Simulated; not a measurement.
# Decay constant and gap in hypothetical TlInBr₆: a two-band check of the change from LDA to r²SCAN

I have two complex-band calculations for rhombohedral TlInBr₆, a hypothetical compound made by substitution in the TlGaF₆ structure. It was relaxed but not tested for stability, so it serves here as a test of a model. Between the runs the functional changes from LDA to r²SCAN at fixed geometry, and the gap opens. Anyone estimating leakage through a thin barrier meets the same problem: the computed gap gets corrected, and the decay constant must be corrected with it. I want to know by hand how the decay constant should follow, and what that does to tunnelling along the normal of (001).

| quantity | symbol | value | unit | origin |
| --- | --- | --- | --- | --- |
| gap before | E(g,1) | 0.5211 | eV | computed [1] |
| largest decay constant before (vertex of the loop) | κ_1 | 0.07645 | 1/Å | computed [1] |
| gap after | E(g,2) | 0.9862 | eV | computed [2] |
| film thickness | d | 20 | Å | chosen condition |
| computed largest decay constant after | κ_2 | 0.1318 | 1/Å | computed [2] |

[1] Computed: unnamed code, LDA DFT, plane waves, PAW files; complex bands by layer matching along the plane's normal.

[2] Computed: unnamed code, r2SCAN DFT, plane waves, PAW files; complex bands by layer matching along the plane's normal.

Constants: ħ^2/2m_0 = 3.81 eV Å².

I use κ₁ to calibrate the model and keep κ₂ aside for the check.

## Two bands and one loop

I start from two band edges coupled by a momentum matrix element P, at zero parallel momentum:

(E − E_c)(E − E_v) = (ħPk/m₀)² ≡ (Ak)²

The free-electron term ħ²k²/2m₀ is dropped. It shifts both bands equally, so it moves the vertex of the loop in energy but leaves its largest κ unchanged. At mid-gap, with k = iκ,

κ_max = E_g/(2A)

Expanding near an edge gives the mass m = ħ²E_g/(2A²), and with it Franz's form:

κ_max = √(mE_g/2)/ħ

The dropped term would make one edge lighter and the other heavier, so m is a mean edge mass.

The LDA loop fixes both parameters:

A = E_g,1/(2κ₁) = 0.5211 eV / (2 × 0.07645 Å⁻¹) = 3.41 eV Å

m/m₀ = 4(ħ²/2m₀)κ₁²/E_g,1 = 4 × 3.81 eV Å² × (0.07645 Å⁻¹)² / 0.5211 eV = 0.171

## What stays fixed when the gap opens?

If the new functional mainly pulls the two levels apart and leaves their wave functions alone, A stays and κ_max ∝ E_g. If it shifts whole bands rigidly, or if their curvature comes from other states, the mass stays and κ_max ∝ √E_g. I work out both cases.

r = E_g,2/E_g,1 = 0.9862 eV / 0.5211 eV = 1.893

Fixed coupling:

κ₂(A) = κ₁r = 0.07645 Å⁻¹ × 1.893 = 0.1447 Å⁻¹

Fixed mass:

κ₂(m) = κ₁√r = 0.07645 Å⁻¹ × √1.893 = 0.1052 Å⁻¹

## Through 20 Å

For the film I keep only the exponential and take the contact prefactor as unchanged. I also let the electron energy sit at the vertex of the loop in both cases. The transmission then changes by

f = exp[−2(κ₂ − κ₁)d]

Fixed coupling:

f(A) = exp[−2 × (0.1447 − 0.07645) Å⁻¹ × 20 Å] = 0.0652

Fixed mass:

f(m) = exp[−2 × (0.1052 − 0.07645) Å⁻¹ × 20 Å] = 0.317

## Against the r²SCAN loop

Now I bring in the computed κ₂ and ask which power of the gap joins the two loops:

n = ln(κ₂/κ₁)/ln r = ln(0.1318/0.07645)/ln 1.893 = 0.85

| quantity | model | reference value | unit | model less reference |
| --- | --- | --- | --- | --- |
| largest decay constant after, fixed coupling | 0.1447 | 0.1318 (a) | 1/Å | +0.013 (+9.8 %) |
| largest decay constant after, fixed mass | 0.1052 | 0.1318 (a) | 1/Å | −0.0266 (−20 %) |
| change of the transmission, fixed coupling | 0.0652 | 0.109 (a) | – | −0.0438 (−40 %) |

(a) Full calculation, as in [2].

The reference for κ is the complex band structure computed with r²SCAN. The reference for the transmission is the same exponential with the computed κ₂ put in, not a separate transport calculation. Its 40 % miss is therefore the 9.8 % miss in κ, magnified by the thickness.

Fixed coupling is the better rule, but it overshoots. Fixed mass undershoots by twice as much and would leave the film nearly three times too transparent. The decay constant thus follows the gap a little less than proportionally, and the transmission at the vertex drops to about a ninth.

The overshoot has a natural candidate in the curvature that the edges owe to other bands. I add it with equal and opposite strength β:

(E − E_c − βk²)(E − E_v + βk²) = (Ak)²

At mid-gap this becomes

E_g/2 = Aκ + βκ²

With A and β held fixed, the local power is n = 1/(1 + s), where s = βκ²/(E_g/2) is the share of the second term. A power of 0.85 needs s a little under a fifth, which is a modest admixture. The full calculation does show other bands at work: in both runs the vertex lies above mid-gap, whereas the free-electron term alone would move it below. That they supply the whole overshoot remains my conjecture. r²SCAN also depends on the kinetic-energy density, which alters the kinetic operator and with it the coupling. If that raises A, it lowers κ₂ in the same direction, and the share of the other bands is smaller still. Either way, the coupling between the two edges does most of the work at the vertex.

The rule belongs to the vertex. At a fixed small depth δ below the conduction edge, the starting equation gives

κ = √[δ(E_g − δ)]/A

At fixed coupling this grows only about as √E_g. A contact that pins the electron energy near that edge would gain less from the wider gap. Other parallel wavevectors have loops of their own.

## The input that limits the result

For the substance itself, the weak input is the gap after the change. Semilocal functionals give gaps that are too small. As a trial, I take the true gap to be half as large again as the r²SCAN one. Spin-orbit coupling, left out here, also shifts the band edges in a compound of such heavy elements.

The decay constant scales as E_g^0.85. If that power holds further up, the trial gap raises κ by about 40 % and cuts the transmission through 20 Å roughly another tenfold. That outweighs the whole error of the fixed-coupling rule, so a better gap is worth more here than a better two-band model.

Wall times in the study that this comes from, which may hold more runs than are used here (TlInBr6, 8 atoms), all on 2 threads of Intel Xeon 6975P-C (Granite Rapids), shared host:

| run | level | k-mesh | cutoff | wall time |
| --- | --- | --- | --- | --- |
| cell relaxation | LDA | 4×4×4 | 420 eV | 12 s |
| SCF and bands | LDA | 4×4×4 | 420 eV | 14 s |
| SCF and transmission | LDA | 6×6×6 | 420 eV | 60 s |
| SCF and bands | r2SCAN | 4×4×4 | 500 eV | 24 s |
| SCF and transmission | r2SCAN | 6×6×6 | 500 eV | 91 s |
